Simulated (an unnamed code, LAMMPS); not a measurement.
# A frame of liquid 53SiO2-47Li2O (mol %) from 2000 K, run at 300 K (102 atoms): a short ab initio trajectory, part 2 of 2

Aim: follow a frame of liquid 53SiO2-47Li2O (mol %) from 2000 K, run at 300 K (102 atoms) for a short time with forces from DFT, then look at structure and electrons in the last frame.

unnamed code; Kohn-Sham DFT, PBE, PAW (set soft_2), plane waves.

The cell: 18 Si, 32 Li and 52 O. The starting topology of bonds comes from the classical model. The cell was made at 2000 K but the dynamics is set to 300 K: the trajectory isn't one at 2000 K. Sampling is at Γ alone, for a cell whose shortest periodic width is 10 Å.

So far, density (g/cm³): step 4 (distances and neighbours late in the run) 2.33.

## Step 5: Single point at the last frame

The last frame is solved once more, with the analyses that the dynamics left out.

File input.yaml:

```yaml
crystal:
  lattice:
    - [10.3615, 0.0, 0.0]
    - [0.0, 10.3615, 0.0]
    - [0.0, 0.0, 10.3615]
  atoms:
    - { symbol: Si, position: [0.52246, 0.0598, 0.60716] }
    - { symbol: Si, position: [0.38794, 0.83275, 0.63672] }
    - { symbol: Si, position: [0.88241, 0.20522, 0.34927] }
    - { symbol: Si, position: [0.00237, 0.70806, 0.14113] }
    - { symbol: Si, position: [0.09016, 0.55623, 0.78066] }
    - { symbol: Si, position: [0.93482, 0.35114, 0.92853] }
    - { symbol: Si, position: [0.62819, 0.30167, 0.18155] }
    - { symbol: Si, position: [0.22629, 0.04256, 0.98929] }
    - { symbol: Si, position: [0.25092, 0.6397, 0.45646] }
    - { symbol: Si, position: [0.58269, 0.88916, 0.20053] }
    - { symbol: Si, position: [0.06994, 0.99032, 0.25269] }
    - { symbol: Si, position: [0.27269, 0.55702, 0.1804] }
    - { symbol: Si, position: [0.24215, 0.39603, 0.62236] }
    - { symbol: Si, position: [0.82273, 0.02112, 0.57662] }
    - { symbol: Si, position: [0.97594, 0.05793, 0.83402] }
    - { symbol: Si, position: [0.68223, 0.43389, 0.79974] }
    - { symbol: Si, position: [0.71663, 0.55314, 0.52657] }
    - { symbol: Si, position: [0.90766, 0.77084, 0.85371] }
    - { symbol: Li, position: [0.11043, 0.88525, 0.54488] }
    - { symbol: Li, position: [0.4864, 0.31963, 0.41051] }
    - { symbol: Li, position: [0.38212, 0.57849, 0.84257] }
    - { symbol: Li, position: [0.7097, 0.9477, 0.93282] }
    - { symbol: Li, position: [0.84808, 0.44444, 0.23077] }
    - { symbol: Li, position: [0.35926, 0.88834, 0.35371] }
    - { symbol: Li, position: [0.33193, 0.08564, 0.20515] }
    - { symbol: Li, position: [0.66239, 0.2712, 0.55275] }
    - { symbol: Li, position: [0.74117, 0.64645, 0.18436] }
    - { symbol: Li, position: [0.58287, 0.11233, 0.3269] }
    - { symbol: Li, position: [0.16488, 0.18241, 0.43825] }
    - { symbol: Li, position: [0.50546, 0.10134, 0.04665] }
    - { symbol: Li, position: [0.35531, 0.30997, 0.12122] }
    - { symbol: Li, position: [0.69874, 0.84296, 0.44376] }
    - { symbol: Li, position: [0.17122, 0.84017, 0.78874] }
    - { symbol: Li, position: [0.45125, 0.91594, 0.88025] }
    - { symbol: Li, position: [0.04249, 0.23029, 0.61809] }
    - { symbol: Li, position: [0.93703, 0.70415, 0.38013] }
    - { symbol: Li, position: [0.68145, 0.83201, 0.65699] }
    - { symbol: Li, position: [0.88682, 0.69948, 0.5985] }
    - { symbol: Li, position: [0.45342, 0.27502, 0.73448] }
    - { symbol: Li, position: [0.72324, 0.17106, 0.87086] }
    - { symbol: Li, position: [0.84756, 0.15219, 0.09444] }
    - { symbol: Li, position: [0.24543, 0.71787, 0.98272] }
    - { symbol: Li, position: [0.55686, 0.49973, 0.03007] }
    - { symbol: Li, position: [0.99354, 0.4937, 0.45186] }
    - { symbol: Li, position: [0.53799, 0.57915, 0.26239] }
    - { symbol: Li, position: [0.24796, 0.08142, 0.71541] }
    - { symbol: Li, position: [0.62024, 0.68052, 0.77973] }
    - { symbol: Li, position: [0.49101, 0.7406, 0.0571] }
    - { symbol: Li, position: [0.46654, 0.51918, 0.57719] }
    - { symbol: Li, position: [0.07308, 0.32414, 0.17164] }
    - { symbol: O, position: [0.58902, 0.74222, 0.20535] }
    - { symbol: O, position: [0.76227, 0.79129, 0.81077] }
    - { symbol: O, position: [0.66001, 0.46015, 0.17937] }
    - { symbol: O, position: [0.94717, 0.05428, 0.67049] }
    - { symbol: O, position: [0.20257, 0.24535, 0.58968] }
    - { symbol: O, position: [0.93717, 0.08021, 0.26525] }
    - { symbol: O, position: [0.27629, 0.88888, 0.95803] }
    - { symbol: O, position: [0.10587, 0.46086, 0.65707] }
    - { symbol: O, position: [0.49563, 0.2727, 0.23964] }
    - { symbol: O, position: [0.45468, 0.78675, 0.76505] }
    - { symbol: O, position: [0.58028, 0.54315, 0.8595] }
    - { symbol: O, position: [0.9925, 0.31121, 0.38917] }
    - { symbol: O, position: [0.8455, 0.57174, 0.45323] }
    - { symbol: O, position: [0.00457, 0.89352, 0.82866] }
    - { symbol: O, position: [0.68492, 0.96339, 0.29991] }
    - { symbol: O, position: [0.93528, 0.3073, 0.08398] }
    - { symbol: O, position: [0.13422, 0.08829, 0.86011] }
    - { symbol: O, position: [0.84011, 0.86609, 0.53343] }
    - { symbol: O, position: [0.57879, 0.9134, 0.03695] }
    - { symbol: O, position: [0.64393, 0.68923, 0.55271] }
    - { symbol: O, position: [0.93486, 0.7368, 0.00241] }
    - { symbol: O, position: [0.6427, 0.21762, 0.04795] }
    - { symbol: O, position: [0.04106, 0.46864, 0.90142] }
    - { symbol: O, position: [0.61767, 0.45203, 0.45517] }
    - { symbol: O, position: [0.23091, 0.40965, 0.19973] }
    - { symbol: O, position: [0.44301, 0.07967, 0.73727] }
    - { symbol: O, position: [0.80835, 0.14712, 0.48349] }
    - { symbol: O, position: [0.79912, 0.42881, 0.90338] }
    [... 18 atom lines left out ...]
    - { symbol: O, position: [0.36512, 0.43279, 0.70923] }
    - { symbol: O, position: [0.15345, 0.99398, 0.38171] }
    - { symbol: O, position: [0.00959, 0.83945, 0.2266] }
    - { symbol: O, position: [0.26982, 0.47239, 0.47824] }
    - { symbol: O, position: [0.37902, 0.57207, 0.05907] }
    - { symbol: O, position: [0.33268, 0.63701, 0.30924] }
kpoints:
  mp_grid: { grid: [1, 1, 1] }
hamiltonian:
  xc: pbe
scf:
  occupations: { method: fixed }
output:
  forces: true
  stress: true
  populations: true
  dos:
    method: { smearing: { sigma: 0.15 } }
    de: 0.1
    projected: { site_lists: { Li: [Li], O: [O], Si: [Si] } }
  eigenvalues: true
  write_density: true
  write_potential: true
  volumetric_format: npy
```

On the command line:

```
$ dft run input.yaml --threads 4 --pin off --max-ram 8192MiB --backend cpu --events-out ev --progress --plain --runs-dir out
```

Wall time 22 s (4 threads of Arm Neoverse V1, shared host); peak memory 1.3 GiB; 82 s of CPU time.

The run gave:

- free energy: -47612.9456 eV
- free energy per atom: -466.7936 eV/atom
- SCF cycles: 9
- pressure: 2.239 GPa
- r.m.s. force component: 1.034 eV/Å
- longest force: 6.632 eV/Å
- Fermi energy: 3.721 eV
- gap (highest filled to lowest empty level): 3.535 eV
- spilling of the projection: 0.01224

Neighbours are counted within 2.58 Å (O-Li), 2.16 Å (O-Si), the cutoffs taken from the dynamics.

Length of the force by element and coordination:

| element | coordination | atoms | mean length of the force (eV/Å) | spread | least | most |
| --- | --- | --- | --- | --- | --- | --- |
| Li | all | 32 | 0.736 | 0.459 | 0.123 | 2.47 |
| Li | 3 | 13 | 0.670 | 0.318 | 0.211 | 1.34 |
| Li | 4 | 12 | 0.744 | 0.394 | 0.261 | 1.66 |
| Li | 5 | 7 | 0.844 | 0.699 | 0.123 | 2.47 |
| O | all | 52 | 1.46 | 0.839 | 0.173 | 4.82 |
| O | 2 | 4 | 1.00 | 0.175 | 0.731 | 1.19 |
| O | 3 | 16 | 1.32 | 0.616 | 0.246 | 2.67 |
| O | 4 | 22 | 1.79 | 1.02 | 0.732 | 4.82 |
| O | 5 | 9 | 1.23 | 0.557 | 0.173 | 2.45 |
| O | 6 | 1 | 0.603 | 0 | 0.603 | 0.603 |
| Si | all | 18 | 2.57 | 1.42 | 0.993 | 6.63 |
| Si | 4 | 17 | 2.61 | 1.45 | 0.993 | 6.63 |
| Si | 5 | 1 | 1.91 | 0 | 1.91 | 1.91 |

Löwdin charges by element and coordination (they lack the spilled electrons, 0.058 e an atom on average):

```
element  coordination  atoms  mean charge (e)  spread   least    most
     Li           all     32            0.786  0.0108   0.763   0.811
     Li             3     13            0.792  0.0101   0.778   0.811
     Li             4     12            0.782   0.009   0.763   0.796
     Li             5      7            0.784  0.0106   0.766   0.800
      O           all     52           -0.925  0.0965   -1.08  -0.788
      O             2      4           -0.801  0.0109  -0.820  -0.793
      O             3     16           -0.838  0.0549  -0.977  -0.788
      O             4     22           -0.988  0.0525   -1.05  -0.799
      O             5      9           -0.972  0.0935   -1.08  -0.806
      O             6      1            -1.01       0   -1.01   -1.01
     Si           all     18             1.60  0.0524    1.50    1.69
     Si             4     17             1.60  0.0535    1.50    1.69
     Si             5      1             1.63       0    1.63    1.63
```

States in the cell by windows of 1 eV, zero at the Fermi level; the larger projections on atomic orbitals stand beside the total:

```csv
from (eV),to (eV),total,O p,Si p
-10,-9,5.8,3.8,0.4
-9,-8,8.0,5.4,0.7
-8,-7,11.0,7.7,1.3
-7,-6,12.9,9.5,2.0
-6,-5,27.3,20.5,3.4
-5,-4,41.9,33.8,4.2
-4,-3,53.6,46.7,2.8
-3,-2,63.6,58.8,1.5
-2,-1,64.1,61.0,0.8
-1,0,22.8,22.0,0.2
0,1,1.0,0.9,0.0
1,3,0.0,0.0,0.0
3,4,2.0,0.1,0.0
4,5,4.3,0.6,0.4
```

With fixed occupations the program's Fermi level is the highest filled level; weight inside the gap is the broadening of levels at its edges.

Between -26 and -10 eV lie 104 more states.

The stored curve holds about 416 of the 480 electrons; the rest, give or take the few that broadening carries across the Fermi level, lie in deeper levels below its range.

The levels nearest the highest filled one (over half full), pooled over k-points and spins:

```csv
level less the highest filled one (eV),occupation
-0.628,2
-0.581,2
-0.347,2
-0.314,2
-0.216,2
0,2
3.54,0
4.61,0
4.90,0
5.06,0
5.32,0
5.41,0
```

Valence density in the ab plane at fractional z = 0.218, with atoms of Si and Li and O within 0.2 Å of it. It is the smooth field of the valence electrons, not physical close to the nuclei.

Ten steps, logarithmic in the rise over the least value, from '_' (0.0 e/Å³) to '@' (6.7 e/Å³), each cell a mean:
```
----------::..____..--**@@@@%%**==--==++++--::______..::--
++++==--::..______..--++##%%##++----==++==--::______..::==
%%##++--..__________..--========::::--==--::..______::==##
@@@@**--..____________....::----======--::..________::**%%
@@%%++--..________________..--++####**==::..______..::++##
**++--::....______________..--**@@@@%%++::..______..::--++
----::::::::............__..--**%%@@%%++::........::--====
==------==----::------::....::==****++--==**++::--++####++
==::::--====----======--......------::::==####--++%%@@@@##
==::..::--------======--....::**++::....::==--::++%%@@@@##
::..__..::::----------::..__::++==--------::....--++##**==
..______::--======--::....____..::==****++--::..--------::
______..--++####++==::..______..--++##%%##++--++%%%%==..__
______::==##@@@@##==::..______..--++##%%**==::++@@%%==____
__....::==##@@@@##==::....::::::--==++++==--::::====....__
..==++----==****==::....--==++++==----======--::..........
..==++--..::::::::....::++##@@%%**==::--++++++==::........
......______________..::++%%@@@@##==--==++****++--::......
______________________::==**##**++------========::::......
....__________________..::------::::....::::::::::::----::
--::........____::++++::............______......::--++++++
==--::----::....++@@%%++::::::....______________::==##%%##
++========--::..==####====++==::......::::..____::==**##**
==----====--::....::--++%%%%##++--::------::..__..::==++==
```
Columns run along a (10.4 Å), rows up along b (10.4 Å). Atoms in or near the plane, at fractional coordinates: Si at (0.58, 0.89), Li at (0.85, 0.44), Li at (0.33, 0.09), O at (0.59, 0.74), O at (0.23, 0.41), O at (0.45, 0.97), O at (0.91, 0.61), O at (0.01, 0.84).

Electrostatic potential energy in the ab plane at fractional z = 0.218, with atoms of Si and Li and O within 0.2 Å of it. With pseudopotentials it is smooth inside the atoms' cores, unlike the true potential.

Ten even steps from '0' (-41 eV) to '9' (10 eV), each cell a mean:
```
40016899999610266678999999998
64457899999853540027999999998
24788999999998720006899999995
01699999999999841137999999971
13899999999999974368999999983
67899999999999961028999999987
56899999999999972038888899876
67899999899999997688755898556
88999876678999878898644783005
99999851137898755788867883015
99999730016898756899999997669
99999852247899888976899877899
99999855688999999842488634689
99999500599999999853698533689
98889511599999998767899866899
86578877999999776313689999999
86578999999984124000578999999
88888999999983014212667899999
99999999999997568767888998899
99999999888999999888999988899
99999998755799999999999998878
88888998523689999999999998535
64357898644788999999999999645
40016899888732589999999999987
```
Columns run along a (10.4 Å; values clipped at the 3rd and 97th percentile), rows up along b (10.4 Å). Atoms in or near the plane, at fractional coordinates: Si at (0.58, 0.89), Li at (0.85, 0.44), Li at (0.33, 0.09), O at (0.59, 0.74), O at (0.23, 0.41), O at (0.45, 0.97), O at (0.91, 0.61), O at (0.01, 0.84).

Mean Löwdin charges: Li +0.79, O -0.92, Si +1.60 e (they miss 1.2 % of the electrons, so they add up to more than the cell's charge).

A closer look about Si15, which has 5 bonded neighbours where the commonest count for Si is 4: 16 atoms, nearest first, numbered in the order of the input, with positions taken from that point.

```
atom      x      y      z  distance (Å)  bonds  Löwdin charge (e)     Fx     Fy  Fz (eV/Å)
Si15   0.00   0.00   0.00          0.00      5               1.63  -0.24   1.26      -1.42
 O86  -1.27   0.02   0.97          1.60      4              -1.01  -0.89  -0.44       1.17
 O67   1.64   0.31   0.27          1.69      3              -0.82   0.73  -0.24       1.39
 O54  -0.30  -0.04  -1.69          1.72      3              -0.82  -0.07   0.12      -1.19
 O64   0.30  -1.70  -0.06          1.73      3              -0.85  -0.08  -0.27       0.12
 O89  -0.21   1.89  -0.32          1.93      3              -0.83  -0.10   1.11       2.43
Li40  -2.62   1.17   0.38          2.89      3               0.78  -0.35   1.02      -0.20
Li35   0.69   1.79  -2.24          2.94      5               0.80  -2.13   0.27       1.23
 Si8   2.59  -0.16   1.61          3.06      4               1.57   0.29  -1.96      -1.93
Si18  -0.71  -2.97   0.20          3.06      4               1.67   0.64   0.26      -0.71
Li33   2.02  -2.26  -0.47          3.07      4               0.78   0.20  -0.50       0.92
Li46   2.82   0.24  -1.23          3.08      4               0.78   0.56   0.09      -0.43
Si14  -1.59  -0.38  -2.67          3.13      4               1.62   0.59  -1.25       0.83
Li22  -2.76  -1.14   1.02          3.16      3               0.78   0.72  -0.75      -0.14
Li41  -1.33   0.98   2.70          3.16      5               0.79  -0.43  -0.45      -0.35
 Si6  -0.43   3.04   0.98          3.22      4               1.61   0.45  -0.39      -1.09
```

The column of bonds counts only the pairs O-Li within 2.58 Å, O-Si within 2.16 Å; other neighbours, such as metal atoms beside each other in a compound, aren't counted, and periodic images can show an atom twice.

## Step 6: Another try, on a changed input

The input is spoilt on purpose; the run shows how that looks.

This step: Kohn-Sham DFT, PBE, PAW (set soft_2), localised support functions (medium) (unnamed code).

input.yaml, the sections that differ from step 5:

```yaml
scf:
  occupations: { method: fixed }
  eigensolver: { kind: { support_functions: { accuracy: medium, radius: 1.5 } } }
  max_iter: 60
output:
  forces: true
# crystal, kpoints, hamiltonian: as in step 5
```

It took 4.7 s on 4 threads; peak memory 0.26 GiB.

The program refuses radii under 3.31 Å for these atoms at this level.

## Step 7: Outcome

```yaml
mean_temperature_second_half: 708.3 K
temperature_swing_second_half: 103.8 K
slope_of_the_conserved_energy_against_time_by_least_squares: -1.49 meV/atom/ps
free_energy_per_atom: -466.7936 eV/atom
pressure: 2.239 GPa
r_m_s_force_component: 1.034 eV/Å
spacing_of_highest_filled_and_lowest_empty_level: 3.535 eV
wall_time_of_the_2_dft_runs: 23 min
```

In words: Over the second half of 200 fs the temperature averages 708 K, falling from about 855 to 599 K (means over the first and last quarter of that half). The conserved energy stays within 0.61 meV/atom, peak to peak. The mean temperature of 708 K lies well off the 300 K of the input, so the thermostat hasn't yet brought the run to equilibrium. The count of bonds goes from 189 in the first frame to 195 in the last, by one set of cutoffs: 31 pairs passed out of them and 37 came within. The run spans 0.20 ps, too short for its means to be equilibrium values. With the cutoffs above, 41 % of Li atoms have 3, 42 % of O atoms have 4 and 94 % of Si atoms have 4 bonded neighbours. 40 % of the oxygens bridge two formers (Si) and 60 % are non-bridging.

Between filled and empty levels lie 3.54 eV (at Γ alone); a semilocal functional tends to put such gaps too low. In a disordered cell it changes from sample to sample and from frame to frame.

What to keep in mind: The starting topology of bonds comes from the classical model; in DFT 31 of its 189 bonded pairs passed out of the cutoffs and 37 came within them. The stress is far from hydrostatic: its diagonal is 3.8, -0.2, 3.1 GPa, compression counted positive. The pressure of 2.2 GPa is that of one thermal frame at a volume set beforehand, without the kinetic term.

[Logs are printed without paths, hosts, clocks, repeated set-up lines and the standing remarks that a program may print on its own settings, such as how far it seeks lower states.]

[Hosts, paths, dates, database ids (printed as entryN), source tags and the programs' standing remarks are cut or masked in the printed files.]
